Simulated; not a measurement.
# Band gap of ZrS2/ZrSe2 (heterobilayer) from density functionals to GW

Aim: the gap of ZrS2/ZrSe2 (heterobilayer) at several levels of theory on one structure, with the time that each takes.

Calculated with an electronic-structure code; density functionals, hybrids and G0W0, plane waves, PAW.

This is a report of a sequence of runs, with most program output left out.

In doubt: masses and optical values from hybrid runs of this build are listed as unsure (step 6), which bears on the screening that GW takes from such a start.

### 1. The starting structure

The cell holds 6 atoms: 2 Zr, 2 S and 2 Se. Cell: a = 3.701 Å, b = 3.701 Å, c = 41.300 Å, α = 90.0°, β = 90.0°, γ = 120.0°. Regions: layer 1 (ZrS2), 3 atoms (1 Zr and 2 S); layer 2 (ZrSe2), 3 atoms (1 Zr and 2 Se). Vacuum lies along c.

Coordinates:

```cif
data_structure
_symmetry_space_group_name_H-M 'P 1'
_symmetry_Int_Tables_number 1
_cell_length_a 3.7013
_cell_length_b 3.7013
_cell_length_c 41.3000
_cell_angle_alpha 90.000
_cell_angle_beta 90.000
_cell_angle_gamma 120.000
_cell_volume 490.01
loop_
_atom_site_label
_atom_site_type_symbol
_atom_site_fract_x
_atom_site_fract_y
_atom_site_fract_z
_atom_site_occupancy
Zr1 Zr 0.00000 0.00000 0.42524 1
S2 S 0.33333 0.66667 0.45989 1
S3 S 0.66667 0.33333 0.39057 1
Zr4 Zr 0.33333 0.66667 0.57033 1
Se5 Se 0.00000 0.00000 0.60943 1
Se6 Se 0.66667 0.33333 0.53131 1
```

The structure was relaxed with PBE-D3(BJ). The runs that relaxed it are not among those shown. The Coulomb interaction is cut off across the vacuum.

### 2. PBE on the 6×6×1 mesh

Levels along a band path, at the cheap level, show where the edges lie and whether the meshes to come will hold them.

This step: DFT, PBE, plane waves, PAW; PAW set soft_1.

File input.yaml:

```yaml
crystal:
  lattice:
    - [3.7013494777, 0.0, 0.0]
    - [-1.8506747389, 3.205462676, 0.0]
    - [0.0, 0.0, 41.3]
  atoms:
    - { symbol: Zr, position: [0.0, 0.0, 0.4252441365] }
    - { symbol: S, position: [0.3333333333, 0.6666666667, 0.4598859232] }
    - { symbol: S, position: [0.6666666667, 0.3333333333, 0.3905660921] }
    - { symbol: Zr, position: [0.3333333333, 0.6666666667, 0.570327652] }
    - { symbol: Se, position: [0.0, 0.0, 0.6094339079] }
    - { symbol: Se, position: [0.6666666667, 0.3333333333, 0.5313117805] }
  periodic: [true, true, false]
kpoints:
  mp_grid: { grid: [6, 6, 1] }
  band_path:
    path:
      - [0, 0, 0]
      - [0.5, 0, 0]
      - [0.3333333333333, 0.3333333333333, 0]
      - [0, 0, 0]
    npoints: 10
hamiltonian:
  xc: pbe
  pseudopotentials: { kind: paw, paw: { folder: soft_1 } }
scf:
  occupations: { method: fermi_dirac, width: 0.02 }
  n_extra_bands: 6
output:
  eigenvalues: true
  write_density: true
  write_potential: true
  elf: true
  volumetric_format: npy
```

Command:

```bash
dft run input.yaml --threads 8 --pin off --max-ram 17510MiB --backend cpu --events-out ev --progress --plain --runs-dir out
```

Run time: 7 s. Hardware: 8 threads of Arm Neoverse V1, shared host; peak memory 1.4 GiB; 53 s of CPU time.

This step gave:

```
filled bands                    : 34
gap                             : 0.1950 eV
valence top at                  : Γ
conduction bottom at            : M
least direct gap                : 0.6593 eV
cell height                     : 41.3 Å
thickness between outer atoms   : 9.039 Å
ionisation potential (top face) : 5.397 eV
electron affinity (top face)    : 5.202 eV
```

The gap is indirect, with the least direct gap 0.46 eV higher.

### 3. PBE+SOC on the 6×6×1 mesh

Spin-orbit coupling can split or shift the edges; a non-collinear run measures by how much.

This step: DFT, PBE with spin-orbit coupling, plane waves, PAW; PAW set soft_1.

Changes to input.yaml since step 2:

```diff
@@ -16,19 +16,14 @@
   band_path:
-    path:
-      - [0, 0, 0]
-      - [0.5, 0, 0]
-      - [0.3333333333333, 0.3333333333333, 0]
-      - [0, 0, 0]
-    npoints: 10
+    path: [[0.0, 0.0, 0.0], [0.5, 0.0, 0.0], [0.3333333333, 0.3333333333, 0.0]]
+    npoints: 1
 hamiltonian:
   xc: pbe
-  pseudopotentials: { kind: paw, paw: { folder: soft_1 } }
+  pseudopotentials: { kind: paw_fr, paw: { folder: soft_1 } }
 scf:
   occupations: { method: fermi_dirac, width: 0.02 }
-  n_extra_bands: 6
+  n_extra_bands: 12
+magnetization:
+  noncollinear: true
+  spin_orbit: true
 output:
   eigenvalues: true
-  write_density: true
-  write_potential: true
-  elf: true
-  volumetric_format: npy
```

It took 24 s on 8 threads; peak memory 4 GiB.

This step gave:

| Property | Result |
| --- | --- |
| gap | 0.04999 eV |
| valence top at | Γ |
| conduction bottom at | M |
| least direct gap | 0.5285 eV |
| cell height | 41.3 Å |
| thickness between outer atoms | 9.039 Å |
| ionisation potential (top face) | 5.244 eV |
| electron affinity (top face) | 5.194 eV |

The gap stands −0.14 eV against PBE.

### 4. HSE06 on the 6×6×1 mesh

The screened hybrid is the usual rung above semilocal functionals: a quarter of exact exchange, cut off beyond a few ångström.

This step: DFT, HSE06, plane waves, PAW; PAW set soft_1.

Changes to input.yaml since step 3:

```diff
@@ -19,10 +19,7 @@
 hamiltonian:
-  xc: pbe
-  pseudopotentials: { kind: paw_fr, paw: { folder: soft_1 } }
+  xc: hse06
+  pseudopotentials: { kind: paw, paw: { folder: soft_1 } }
 scf:
-  occupations: { method: fermi_dirac, width: 0.02 }
-  n_extra_bands: 12
-magnetization:
-  noncollinear: true
-  spin_orbit: true
+  occupations: { method: fixed }
+  n_extra_bands: 6
 output:
```

Run time: 99 s. Hardware: 8 threads; peak memory 8.7 GiB; 12 min of CPU time.

This step gave:

```
gap                             : 0.8264 eV
valence top at                  : Γ
conduction bottom at            : M
least direct gap                : 1.419 eV
ionisation potential (top face) : 5.930 eV
electron affinity (top face)    : 5.104 eV
```

The gap stands +0.63 eV against PBE.

### 5. G0W0@PBE, 6×6×1 mesh, 722 empty bands, screening to 75 eV, PAW set soft_1 files

Now the one-shot GW correction: screening in the RPA, then the self-energy of the levels asked for. This step takes PAW set soft_1 files.

This step: G0W0 on PBE, plane waves, PAW; PAW set soft_1.

Changes to input.yaml since step 4:

```diff
@@ -15,7 +15,4 @@
   mp_grid: { grid: [6, 6, 1] }
-  band_path:
-    path: [[0.0, 0.0, 0.0], [0.5, 0.0, 0.0], [0.3333333333, 0.3333333333, 0.0]]
-    npoints: 1
 hamiltonian:
-  xc: hse06
+  xc: pbe
   pseudopotentials: { kind: paw, paw: { folder: soft_1 } }
@@ -23,4 +20,8 @@
   occupations: { method: fixed }
-  n_extra_bands: 6
-output:
-  eigenvalues: true
+  convergence: { dr2_threshold: 1.0e-10 }
+gw:
+  n_empty_bands: 722
+  ecut_chi: 75.0
+  qp_bands: [v2, c2]
+  qp_kpoints: band_edges
+  screening: { model: contour_deformation }
```

Run time: 14 min. Hardware: 8 threads; peak memory 14 GiB; 1.7 h of CPU time.

This step gave:

* bands summed: 756
* plane waves in the screening matrix: 761
* G0W0 gap on the mesh: 0.8935 eV
* k of the valence top: 0, 0, 0
* k of the conduction bottom: 0, -0.5, 0
* starting gap on the mesh: 0.1943 eV
* least direct G0W0 gap on the computed points: 1.590 eV

The gap on the mesh goes from 0.19 eV to 0.89 eV, a correction of +0.70 eV. Between the two edge states, bare exchange in place of the xc potential would open the gap by 6.10 eV, and correlation takes back 5.40 eV.

### 6. G0W0@HSE06, 6×6×1 mesh, 335 empty bands, screening to 45 eV, PAW set soft_1 files

One-shot GW remembers its start. Another functional's orbitals and levels show by how much. Bands and cutoff are not those of the step before, so part of the change comes from them.

This step: G0W0 on HSE06, plane waves, PAW; PAW set soft_1.

Changes to input.yaml since step 5:

```diff
@@ -16,3 +16,3 @@
 hamiltonian:
-  xc: pbe
+  xc: hse06
   pseudopotentials: { kind: paw, paw: { folder: soft_1 } }
@@ -20,6 +20,5 @@
   occupations: { method: fixed }
-  convergence: { dr2_threshold: 1.0e-10 }
 gw:
-  n_empty_bands: 722
-  ecut_chi: 75.0
+  n_empty_bands: 335
+  ecut_chi: 45
   qp_bands: [v2, c2]
```

Run time: 8.6 min. Hardware: 8 threads; peak memory 8.7 GiB; 64 min of CPU time.

This step gave:

* bands summed: 369
* plane waves in the screening matrix: 309
* G0W0 gap on the mesh: 1.123 eV
* k of the valence top: 0, 0, 0
* k of the conduction bottom: 0, -0.5, 0
* starting gap on the mesh: 0.8265 eV
* least direct G0W0 gap on the computed points: 1.879 eV

Against the run with 6×6×1 mesh, 722 empty bands, screening to 75 eV, PAW set soft_1 files on PBE, the gap moves by +0.23 eV, while the start moved by +0.63 eV.

### 7. All levels together

Times are wall times on 8 threads of Arm Neoverse V1, shared host, good to a factor of about two. G0W0 rows are gaps on the mesh, lowered by the amount that the mesh misses the start's edges, a rough step that assumes the same correction there, and left as they are where G0W0 moved an edge. Each GW time includes its own self-consistent start, and the row with a band path holds that path's cost.

| level | mesh | empty bands, cutoff | gap (eV) | least direct gap (eV) | time |
| --- | --- | --- | --- | --- | --- |
| PBE | 6×6×1 | - | 0.19 | 0.66 | 7 s |
| PBE+SOC | 6×6×1 | - | 0.05 | 0.53 | 24 s |
| HSE06 | 6×6×1 | - | 0.83 | 1.42 | 99 s |
| G0W0@PBE | 6×6×1 | 722, 75 eV | 0.89 | - | 14 min |
| G0W0@HSE06 | 6×6×1 | 335, 45 eV | 1.12 | - | 8.6 min |

### 8. Summary of results

* PBE: 0.19 eV
* PBE+SOC: 0.05 eV
* HSE06: 0.83 eV
* G0W0@PBE: 0.89 eV (756 bands)
* G0W0@HSE06: 1.12 eV (369 bands)
* how G0W0 is read: gap on the mesh, lowered by the amount that the mesh misses the start's edges, a rough step that assumes the same correction there
* known limits: not at the basis limit; coarse mesh for a sheet; no spin-orbit coupling

**Reading.** The lowest rung within 0.25 eV of G0W0@PBE is HSE06 (0.83 eV). Of the functionals, HSE06 lies nearest G0W0@PBE (−0.07 eV), at 0.12 times its time. The G0W0 values span 0.23 eV over their starting points, which themselves span 0.63 eV; the highest and lowest are at different counts of bands, so the spread is not like for like. Spin-orbit coupling changes the PBE gap by −0.14 eV; only rows marked SOC hold it. The G0W0 rows differ in bands and cutoff, so their differences hold a basis part of either sign. Bands and cutoff are finite, so the gap is not at the basis limit. The miss can reach some tenths of an eV and take either sign; the mesh is an error of its own. The mesh in the plane is coarse for a sheet; gap and any exciton binding can still move on denser ones.

[Paths, hosts, dates, memory and timing lines, banners, echoed tables and standing remarks are left out of the program output.]

[Logs are printed without paths, hosts, clocks, repeated set-up lines and the standing remarks that a program may print on its own settings, such as how far it seeks lower states.]

[Runs of the session that timed out or met a known fault of the program may be left out.]

[Cells called generated may have been cut or substituted from an entry of the Crystallography Open Database or the Materials Project.]

[Hosts, paths, dates, database ids (printed as entryN), source tags and the programs' standing remarks are cut or masked in the printed files.]
